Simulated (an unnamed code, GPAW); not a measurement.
# 1T-MgBr2 under alpha-Ga2Se3 ferroelectric layer, AB in an electric field

Wanted: the out-of-plane polarisability of 1T-MgBr2 under alpha-Ga2Se3 ferroelectric layer, AB.

Calculated with GPAW 26.7.0 and the unnamed code; unnamed-code plane waves; layer without images along its normal, relaxation of atoms and in-plane cell, with D3(BJ) dispersion, in the first sound run; inputs show where later runs differ.

**1. Set-up**

The cell holds 8 atoms: 2 Br, 1 Mg, 3 Se and 2 Ga. Cell: a = 3.860 Å, b = 3.860 Å, c = 26.196 Å, α = 90.0°, β = 90.0°, γ = 120.0°. Regions: layer 1: 1T-MgBr2, 3 atoms (2 Br and 1 Mg); layer 2: alpha-Ga2Se3 ferroelectric layer, 5 atoms (3 Se and 2 Ga). Vacuum lies along c.

**2. Relaxing the atoms**

Forces are removed first; all later runs use this geometry.

File input.yaml:

```yaml
crystal:
  lattice:
    - [3.86, 0.0, 0.0]
    - [-1.93, 3.3428580586, 0.0]
    - [0.0, 0.0, 26.1963608056]
  atoms:
    - { symbol: Br, position: [0.6666666667, 0.3333333333, 0.2672126885] }
    - { symbol: Mg, position: [0.0, 0.0, 0.3144752143] }
    - { symbol: Br, position: [0.3333333333, 0.6666666667, 0.3617377403] }
    - { symbol: Se, position: [0.3333333333, 0.6666666667, 0.4819834501] }
    - { symbol: Ga, position: [0.6666666667, 0.3333333333, 0.5292997947] }
    - { symbol: Se, position: [0.6666666667, 0.3333333333, 0.6216790385] }
    - { symbol: Ga, position: [0.0, 0.0, 0.68507076] }
    - { symbol: Se, position: [0.3333333333, 0.6666666667, 0.7327873115] }
  periodic: [true, true, false]
kpoints:
  mp_grid: { grid: [9, 9, 1] }
hamiltonian:
  xc: pbe
  dispersion: d3bj
scf:
  occupations: { method: fermi_dirac, width: 0.05 }
relax:
  f_tol: 0.01
  max_steps: 90
  cell: {}
```

Command:

```console
> dft run input.yaml --threads 4 --pin off --max-ram 8192MiB --backend cpu --events-out ev --progress --plain --runs-dir out
```

Numbers of over 12 decimals in the logs are rounded to 6 here.

Output:

```text
Warning: crystal.periodic: the lattice vector that does not repeat stood 0.000° off the slab's normal, 26.196 Å along it as the deck builds it. The run solves the slab on a vector along the normal, 48.193 Å long, with every atom where it was (on the deck's vector they left 14.00 Å outside them, and the widest stretch free of ions among them is 3.15 Å). A fractional position that the run reports is one of the run's ce [...]
crystal.periodic: the lattice vector that does not repeat stood 0.000° off the slab's normal, 26.196 Å along it as the deck builds it. The run solves the slab on a vector along the normal, 48.193 Å long, with every atom where it was (on the deck's vector they left 14.00 Å outside them, and the widest stretch free of ions among them is 3.15 Å). A fractional position that the run reports is one of the run's cell, which [...]
Engine: dft, x86_64-unknown-linux-gnu
Pseudopotentials: kind: paw
Pseudopotential: Br, paw, valence charge 7, recommended cutoff 420 eV (normal), Br.paw
Pseudopotential: Mg, paw, valence charge 10, recommended cutoff 420 eV (normal), Mg.paw
Pseudopotential: Se, paw, valence charge 16, recommended cutoff 420 eV (normal), Se.paw
Pseudopotential: Ga, paw, valence charge 13, recommended cutoff 420 eV (normal), Ga.paw
Functional definition: PBE
  parameter kappa = 0.804
  parameter beta = 0.066725
  exchange = pbe_x(kappa = kappa, mu = beta*pi^2/3)
  correlation = pbe_c(beta = beta)
Crystal: 8 atoms, lattice volume = 621.852 Å³
Basis set: ecut = 420 eV, 12233 PW (Γ), exchange–correlation on 54×54×648 points (8 copies of the dense FFT grid, shifted against one another)
Bands: 59, of which v1, the nominal top of the filled ones, is band 49 counted from 1 (48 counted from 0)
Symmetry: 6 space group operations
Space group: P3m1 (ITA 156), of the structure as read, at distance tolerance 8.5e-5 Å
k-points: 12 of 81 (time reversal used)
Non-local potential: Br, projectors of the file, l = 0: 2, l = 1: 2, l = 2: 2
Non-local potential: Mg, projectors of the file, l = 0: 3, l = 1: 2, l = 2: 1
Non-local potential: Se, projectors of the file, l = 0: 2, l = 1: 2, l = 2: 3, l = 3: 1
Non-local potential: Ga, projectors of the file, l = 0: 2, l = 1: 2, l = 2: 3, l = 3: 1
PAW form: soft (Blöchl's): semilocal exchange-correlation on the pseudo side does not see the compensation charge
PAW one-centre angular grid: Br, 110 points (default); XC on 64 Gauss nodes
PAW one-centre angular grid: Mg, 110 points (default); XC on 64 Gauss nodes
PAW one-centre angular grid: Se, 590 points (default); XC on 64 Gauss nodes
PAW one-centre angular grid: Ga, 590 points (default); XC on 64 Gauss nodes
Initial density: superposition of atomic densities (neutral atoms: chi_scale 0, normalization atom), corrected by the library's trained network
Initial wavefunctions: pseudopotential atomic-orbital guess
Functional: x = pbe(κ = 0.804, μ = 0.219515), c = pbe(β = 0.066725)
SCF iter   1: F=—  HF=-31471.726063 eV  |F-HF|=—  |Δ(HF+E_count)|=         —  Δρ=1.10e-3  dr2=1.66e-1  ethr=1.77e-3  ⟨swp⟩=11.8  Hψ=3711  notcnv=0  defer=20
preconditioner: auto → Resta (q_TF=auto, 2.005 Å⁻¹)  ε∞=1.8  [insulator: Δε(μ)=1.160 eV  Ē_g=13.273 eV  σ=0.050 eV  W_gap=1.00  n_scr=96 (ndim 8)  ℏωp=11.5 eV  f_vac=0.677  D(μ)=0.00/eV (n_scr^D=0)  ε∞_Penn≈1.8  vacuum switching on, ρ_ref=1.3e-2 e/Å³]
SCF iter   2: F=—  HF=-31471.799546 eV  |F-HF|=—  |Δ(HF+E_count)|=   7.35e-2  Δρ=2.89e-3  dr2=1.15e0  ethr=1.69e-4  ⟨swp⟩=4.7  Hψ=1339  notcnv=0  defer=46
SCF iter   3: F=—  HF=-31471.716200 eV  |F-HF|=—  |Δ(HF+E_count)|=   8.33e-2  Δρ=4.77e-4  dr2=1.33e-2  ethr=1.69e-4  ⟨swp⟩=3.7  Hψ=1019  notcnv=0  defer=36
SCF iter   4: F=—  HF=-31471.715247 eV  |F-HF|=—  |Δ(HF+E_count)|=   9.53e-4  Δρ=2.26e-4  dr2=5.65e-4  ethr=1.35e-5  ⟨swp⟩=2.2  Hψ=1068  notcnv=0  defer=34
SCF iter   5: F=—  HF=-31471.715590 eV  |F-HF|=—  |Δ(HF+E_count)|=   3.44e-4  Δρ=8.20e-5  dr2=1.26e-4  ethr=5.77e-7  ⟨swp⟩=3.0  Hψ=1318  notcnv=0  defer=34
SCF iter   6: F=—  HF=-31471.715594 eV  |F-HF|=—  |Δ(HF+E_count)|=   3.72e-6  Δρ=3.65e-5  dr2=9.41e-6  ethr=1.29e-7  ⟨swp⟩=2.5  Hψ=951  notcnv=0  defer=34
SCF iter   7: F=—  HF=-31471.715722 eV  |F-HF|=—  |Δ(HF+E_count)|=   1.28e-4  Δρ=9.40e-6  dr2=7.96e-7  ethr=9.61e-9  ⟨swp⟩=2.7  Hψ=1297  notcnv=0  defer=34
SCF iter   8: F=—  HF=-31471.715722 eV  |F-HF|=—  |Δ(HF+E_count)|=   3.01e-7  Δρ=4.35e-6  dr2=1.64e-7  ethr=8.12e-10  ⟨swp⟩=3.1  Hψ=1409  notcnv=0  defer=34
SCF iter   9: F=-31471.715722 eV  HF=-31471.715722 eV  |F-HF|=4.68e-8  |Δ(HF+E_count)|=   2.16e-7  Δρ=1.83e-6  dr2=5.57e-8  ethr=1.02e-10  ⟨swp⟩=6.0  Hψ=3107  notcnv=0
SCF 1 converged in 9 iterations: F = -31471.715722 eV  dr2 = 5.57e-8
  greatest PAW one-centre occupation: 1.000 electrons in one spin orbital (limit 2), on the Mg atom at site 1 (counted from 0), in its partial waves of l = 0
relax step   1: F+E_penalty+E_count = -31471.71572201 eV  Δ(F+E_penalty+E_count) = +0.000e0 eV  max|allowed force component| = 1.884e0 eV/Å  Δτ_max = 0.0000 Å  P = +0.342 N/m  Ω = 621.852 Å³  fix = [c, alpha, beta]  reactions: c +0.000 N/m  (9 SCF iters, dr2 threshold 1.00e-7 eV, accepted)
Crystal: 8 atoms, lattice volume = 620.299 Å³
Basis set: ecut = 420 eV, 12185 PW (Γ), exchange–correlation on 54×54×648 points (8 copies of the dense FFT grid, shifted against one another)
Initial density: handed on by an earlier stage of this run
Initial wavefunctions: those handed on with the density
iter 1 solved again at ethr=9.58e-5 eV; its pass at ethr=3.10e-3 eV (dr2=9.39e-2 eV) is discarded
SCF iter   1: F=—  HF=-31472.224425 eV  |F-HF|=—  |Δ(HF+E_count)|=         —  Δρ=2.87e-3  dr2=9.23e-2  ethr=9.58e-5  ⟨swp⟩=4.3  Hψ=3655  notcnv=0
preconditioner: auto → Resta (q_TF=auto, 2.006 Å⁻¹)  ε∞=1.8  [insulator: Δε(μ)=0.938 eV  Ē_g=13.267 eV  σ=0.050 eV  W_gap=1.00  n_scr=96 (ndim 8)  ℏωp=11.5 eV  f_vac=0.674  D(μ)=0.00/eV (n_scr^D=0)  ε∞_Penn≈1.8  vacuum switching on, ρ_ref=1.3e-2 e/Å³]
SCF iter   2: F=—  HF=-31472.228846 eV  |F-HF|=—  |Δ(HF+E_count)|=   4.42e-3  Δρ=1.78e-3  dr2=2.41e-1  ethr=9.42e-5  ⟨swp⟩=5.3  Hψ=1325  notcnv=0  defer=16  recentre
SCF iter   3: F=—  HF=-31472.216120 eV  |F-HF|=—  |Δ(HF+E_count)|=   1.27e-2  Δρ=1.80e-3  dr2=6.59e-2  ethr=9.42e-5  ⟨swp⟩=3.7  Hψ=1047  notcnv=0  defer=45
SCF iter   4: F=—  HF=-31472.209112 eV  |F-HF|=—  |Δ(HF+E_count)|=   7.01e-3  Δρ=5.63e-4  dr2=1.74e-3  ethr=6.72e-5  ⟨swp⟩=3.0  Hψ=1062  notcnv=0  defer=41
SCF iter   5: F=—  HF=-31472.208903 eV  |F-HF|=—  |Δ(HF+E_count)|=   2.09e-4  Δρ=1.80e-4  dr2=4.06e-4  ethr=1.77e-6  ⟨swp⟩=3.0  Hψ=1252  notcnv=0  defer=41
[...]
relax step   4: F+E_penalty+E_count = -31472.46355375 eV  Δ(F+E_penalty+E_count) = -6.998e-2 eV  max|allowed force component| = 1.394e-1 eV/Å  Δτ_max = 0.1946 Å  P = -0.176 N/m  Ω = 605.991 Å³  energy of the carried Pulay correction = +6.555e-4 eV  fix = [c, alpha, beta]  reactions: c -0.000 N/m  (8 SCF iters, dr2 threshold 8.00e-7 eV, accepted)
relax step   5: F+E_penalty+E_count = -31472.47905190 eV  Δ(F+E_penalty+E_count) = -1.550e-2 eV  max|allowed force component| = 2.282e-1 eV/Å  Δτ_max = 0.2000 Å  P = -0.152 N/m  Ω = 602.344 Å³  energy of the carried Pulay correction = +8.086e-4 eV  fix = [c, alpha, beta]  reactions: c -0.000 N/m  (8 SCF iters, dr2 threshold 8.00e-7 eV, accepted)
relax step   6: F+E_penalty+E_count = -31472.47271659 eV  Δ(F+E_penalty+E_count) = +6.335e-3 eV  max|allowed force component| = 5.049e-1 eV/Å  Δτ_max = 0.0375 Å  P = +0.313 N/m  Ω = 601.297 Å³  energy of the carried Pulay correction = +8.528e-4 eV  fix = [c, alpha, beta]  (8 SCF iters, dr2 threshold 8.00e-7 eV, rejected (line search))
relax step   7: F+E_penalty+E_count = -31472.48455492 eV  Δ(F+E_penalty+E_count) = -5.503e-3 eV  max|allowed force component| = 5.898e-2 eV/Å  Δτ_max = 0.0184 Å  P = -0.020 N/m  Ω = 601.662 Å³  energy of the carried Pulay correction = +8.374e-4 eV  fix = [c, alpha, beta]  reactions: c -0.000 N/m  (14 SCF iters, accepted)
relax step   8: F+E_penalty+E_count = -31472.48501638 eV  Δ(F+E_penalty+E_count) = -4.615e-4 eV  max|allowed force component| = 3.524e-3 eV/Å  Δτ_max = 0.0101 Å  P = +0.136 N/m  Ω = 600.846 Å³  energy of the carried Pulay correction = +8.718e-4 eV  fix = [c, alpha, beta]  reactions: c +0.000 N/m  (6 SCF iters, dr2 threshold 2.17e-7 eV, accepted)
relax step   9: F+E_penalty+E_count = -31472.48506856 eV  Δ(F+E_penalty+E_count) = -5.218e-5 eV  max|allowed force component| = 4.657e-3 eV/Å  Δτ_max = 0.0042 Å  P = +0.075 N/m  Ω = 601.181 Å³  energy of the carried Pulay correction = +8.576e-4 eV  fix = [c, alpha, beta]  reactions: c +0.000 N/m  (7 SCF iters, dr2 threshold 9.44e-9 eV, accepted)
relax step  10: F+E_penalty+E_count = -31472.48508082 eV  Δ(F+E_penalty+E_count) = -1.226e-5 eV  max|allowed force component| = 3.276e-3 eV/Å  Δτ_max = 0.0054 Å  P = +0.003 N/m  Ω = 601.720 Å³  energy of the carried Pulay correction = +8.349e-4 eV  fix = [c, alpha, beta]  reactions: c +0.000 N/m  (7 SCF iters, dr2 threshold 2.87e-9 eV, accepted)
Initial wavefunctions: pseudopotential atomic-orbital guess (no wavefunctions were taken with the density)
iter 1 solved again at ethr=2.13e-6 eV; its pass at ethr=3.10e-3 eV (dr2=2.08e-3 eV) is discarded
SCF iter   1: F=—  HF=-31472.484016 eV  |F-HF|=—  |Δ(HF+E_count)|=         —  Δρ=1.60e-5  dr2=5.04e-7  ethr=2.13e-6  ⟨swp⟩=4.8  Hψ=6358  notcnv=0
eigensolver tolerance schedule: the retry pair's looser diagonalisation over-reported the residual by 4132.61 of it (diagonalisation noise at an unbounded share of the residual, at the tolerance the schedule requests for it); recorded, not acted on — ethr = c·dr2/N_el stays at c = 1.0e-1
preconditioner: auto → Resta (q_TF=auto, 2.016 Å⁻¹)  ε∞=1.8  [insulator: Δε(μ)=1.049 eV  Ē_g=13.286 eV  σ=0.050 eV  W_gap=1.00  n_scr=84 (ndim 8)  ℏωp=11.7 eV  f_vac=0.664  D(μ)=0.00/eV (n_scr^D=0)  ε∞_Penn≈1.8  vacuum switching on, ρ_ref=1.3e-2 e/Å³]
SCF iter   2: F=—  HF=-31472.484186 eV  |F-HF|=—  |Δ(HF+E_count)|=   1.70e-4  Δρ=1.36e-5  dr2=5.05e-7  ethr=5.15e-10  ⟨swp⟩=5.4  Hψ=2446  notcnv=0
SCF iter   3: F=—  HF=-31472.484186 eV  |F-HF|=—  |Δ(HF+E_count)|=   1.87e-7  Δρ=3.00e-6  dr2=5.01e-7  ethr=5.15e-10  ⟨swp⟩=2.2  Hψ=1058  notcnv=0
SCF iter   4: F=—  HF=-31472.484186 eV  |F-HF|=—  |Δ(HF+E_count)|=   5.76e-8  Δρ=3.37e-6  dr2=1.34e-6  ethr=5.11e-10  ⟨swp⟩=3.0  Hψ=1025  notcnv=0
SCF iter   5: F=—  HF=-31472.484186 eV  |F-HF|=—  |Δ(HF+E_count)|=   9.61e-8  Δρ=1.37e-6  dr2=2.05e-7  ethr=5.11e-10  ⟨swp⟩=1.9  Hψ=839  notcnv=0
SCF iter   6: F=—  HF=-31472.484186 eV  |F-HF|=—  |Δ(HF+E_count)|=   1.83e-8  Δρ=4.21e-7  dr2=1.36e-8  ethr=2.10e-10  ⟨swp⟩=1.9  Hψ=991  notcnv=0
SCF iter   7: F=—  HF=-31472.484186 eV  |F-HF|=—  |Δ(HF+E_count)|=   1.26e-9  Δρ=1.23e-7  dr2=3.14e-10  ethr=1.39e-11  ⟨swp⟩=2.5  Hψ=975  notcnv=0
SCF iter   8: F=—  HF=-31472.484186 eV  |F-HF|=—  |Δ(HF+E_count)|=  1.16e-10  Δρ=7.33e-8  dr2=3.89e-11  ethr=1.00e-12  ⟨swp⟩=2.2  Hψ=1096  notcnv=0
SCF iter   9: F=-31472.484186 eV  HF=-31472.484186 eV  |F-HF|=4.62e-10  |Δ(HF+E_count)|=  5.46e-11  Δρ=3.60e-8  dr2=5.12e-12  ethr=1.00e-12  ⟨swp⟩=8.8  Hψ=4073  notcnv=0
SCF 11 converged in 9 iterations: F = -31472.484186 eV  dr2 = 5.12e-12
relax step  11: F+E_penalty+E_count = -31472.48418589 eV  Δ(F+E_penalty+E_count) = +8.949e-4 eV  max|allowed force component| = 3.350e-3 eV/Å  Δτ_max = 0.0000 Å  P = +0.007 N/m  Ω = 601.720 Å³  fix = [c, alpha, beta]  reactions: c +0.000 N/m  stress off target by 7.01e-3 N/m on what of the cell is left free  SCF on the basis re-selected at this cell (its energy is not comparable with the rows above)  (9 SCF iters)
basis re-selected at this cell: Δ(F+E_penalty+E_count) = +8.949e-4 eV, ΔP = +0.004 N/m vs the last step (what re-selecting the basis moved, of the pressure what is left beyond the Pulay correction that the steps carried, after the strain that the cell walked since its last selection, with what the two solves' SCF thresholds leave and, on support functions, any second-order correction that the steps lacked; it is no m [...]
SCF converged after 9 iterations
Free energy (F): -31472.484186 eV
Harris-Foulkes:  -31472.484186 eV  (|F-HF|=4.62e-10)
Internal energy: -31472.484183 eV  (E = F + TS)
E sigma→0 (E₀):  -31472.484184 eV
Entropy (-TS):   -0.000003 eV (-0.000 meV/atom)
Fermi energy:    -4.862355 eV
--- Per-component energies (eV) ---
  E_band       = -2896.247909
  E_kinetic    = 930.669683
  E_local      = -514027.992435  (includes V_loc(G=0)·N_el)
  E_nonlocal   = -697.897634
  E_hartree    = 255889.646315
  E_xc         = -1008.349897
  E_vxc        = -654.561382  (∫ρ·V_xc dr)
  E_paw        = -14502.369842  (= ΣΔE_a)
  E_vpaw       = -225.757167  (= ΣTr[D̂ρ^β])
  E_aug_tail   = -0.002024  (compensation charges beyond the density's cutoff)
  E_ewald      = 241945.845830
  E_disp       = -2.034179  (pairwise vdW)
  E_smearing   = -0.000003  (= −TS)
  E_closure    = -0.000000  (closes the sum)
  Σ components = -31472.484186   (vs F -31472.484186, Δ=0.00e0)
--- Forces (eV/Å), atoms counted from 1 ---
  atom   1  Br    -0.00000000     0.00000000    -0.00088526
  atom   2  Mg     0.00000000    -0.00000000    -0.00084324
  atom   3  Br     0.00000000     0.00000000     0.00196818
  atom   4  Se    -0.00000000     0.00000000    -0.00034950
  atom   5  Ga     0.00000000     0.00000000    -0.00055045
  atom   6  Se     0.00000000     0.00000000    -0.00193839
  atom   7  Ga     0.00000000     0.00000000    -0.00075165
  atom   8  Se     0.00000000     0.00000000     0.00335043
  max |Σ_I F_I| component: 1.16e-7 eV/Å
--- 2D stress c σ (N/m, compression-positive) ---
        0.007011       0.000000       0.000000
       -0.000000       0.007011       0.000000
        0.000000       0.000000       0.000000
  P = ½ c Tr σ = 0.0070 N/m
--- Relaxed structure (10 steps of the walk, 9 accepted, 1 SCFs on fresh bases) ---
  F+E_penalty+E_count = -31472.48418589 eV   max|allowed force component| = 3.350e-3 eV/Å   (the final SCF, on the basis selected at the relaxed cell)
  cell:  # Å, volume = 601.7199 Å³
    - [3.797005, -2.3312953022752496e-18, 0]
    - [-1.898502, 3.288303, 0]
    - [0, 0, 48.192722]
  atoms:
    - { symbol: Br, position: [0.666667, 0.333333, 0.128633] }
    - { symbol: Mg, position: [-1.477422189472359e-17, 0, 0.160282] }
    - { symbol: Br, position: [0.333333, 0.666667, 0.191891] }
    - { symbol: Se, position: [0.333333, 0.666667, 0.271443] }
    - { symbol: Ga, position: [0.666667, 0.333333, 0.295305] }
    - { symbol: Se, position: [0.666667, 0.333333, 0.343898] }
    - { symbol: Ga, position: [6.215172632245779e-18, 0, 0.376871] }
    - { symbol: Se, position: [0.333333, 0.666667, 0.402848] }
```

Elapsed: 1.9 min, on 4 threads of Intel Xeon Platinum 8488C (Sapphire Rapids), shared host; peak memory 1.4 GiB.

Relaxation path:

| step | energy less that of the first step (eV) | largest force component (eV/Å) | volume (Å³) |
| --- | --- | --- | --- |
| 1 | 0.0000 | 1.8841 | 621.85 |
| 2 | -0.4933 | 0.6733 | 620.30 |
| 3 | -0.6778 | 0.3133 | 614.87 |
| 4 | -0.7478 | 0.1394 | 605.99 |
| 5 | -0.7633 | 0.2282 | 602.34 |
| 6 | -0.7570 | 0.5049 | 601.30 |
| 7 | -0.7688 | 0.0590 | 601.66 |
| 8 | -0.7693 | 0.0035 | 600.85 |
| 9 | -0.7693 | 0.0047 | 601.18 |
| 10 | -0.7694 | 0.0033 | 601.72 |
| 11* | -0.7685 | 0.0034 | 601.72 |

Relaxation steps marked * repeat the geometry before them on a plane-wave basis chosen anew for their cell, so energy and pressure can jump there. Relaxation step 6 was tried and not accepted.

Forces are held to the 6 operations that the run works with; a distortion that breaks them can't arise in this run.

| cell as run | before | after | change |
| --- | --- | --- | --- |
| a (Å) | 3.860 | 3.797 | -1.6 % |
| b (Å) | 3.860 | 3.797 | -1.6 % |

The atoms that moved most (Å, along periodic axes as changes of fractional coordinates times the final cell, across vacuum about the mean position):

| atom | dx | dy | dz | length |
| --- | --- | --- | --- | --- |
| Br1 | 0.000 | 0.000 | -0.801 | 0.801 |
| Mg2 | 0.000 | 0.000 | -0.514 | 0.514 |
| Se4 | 0.000 | 0.000 | 0.455 | 0.455 |
| Ga5 | 0.000 | 0.000 | 0.366 | 0.366 |
| Se6 | 0.000 | 0.000 | 0.288 | 0.288 |
| Br3 | 0.000 | 0.000 | -0.228 | 0.228 |
| Se8 | 0.000 | 0.000 | 0.218 | 0.218 |
| Ga7 | 0.000 | 0.000 | 0.216 | 0.216 |

Numbers from this step:

```yaml
free_energy: -31472.4842 eV
gap_by_band_count: 1.049 eV
symmetry_operations: 6
```

The relaxation lowered the energy of the cell by 0.768 eV.

(Part 1 of 3 ends here.)

[Logs are printed without paths, hosts, clocks, repeated set-up lines and the standing remarks that a program may print on its own settings, such as how far it seeks lower states.]

[Hosts, paths, dates, database ids (printed as entryN), source tags and the programs' standing remarks are cut or masked in the printed files.]
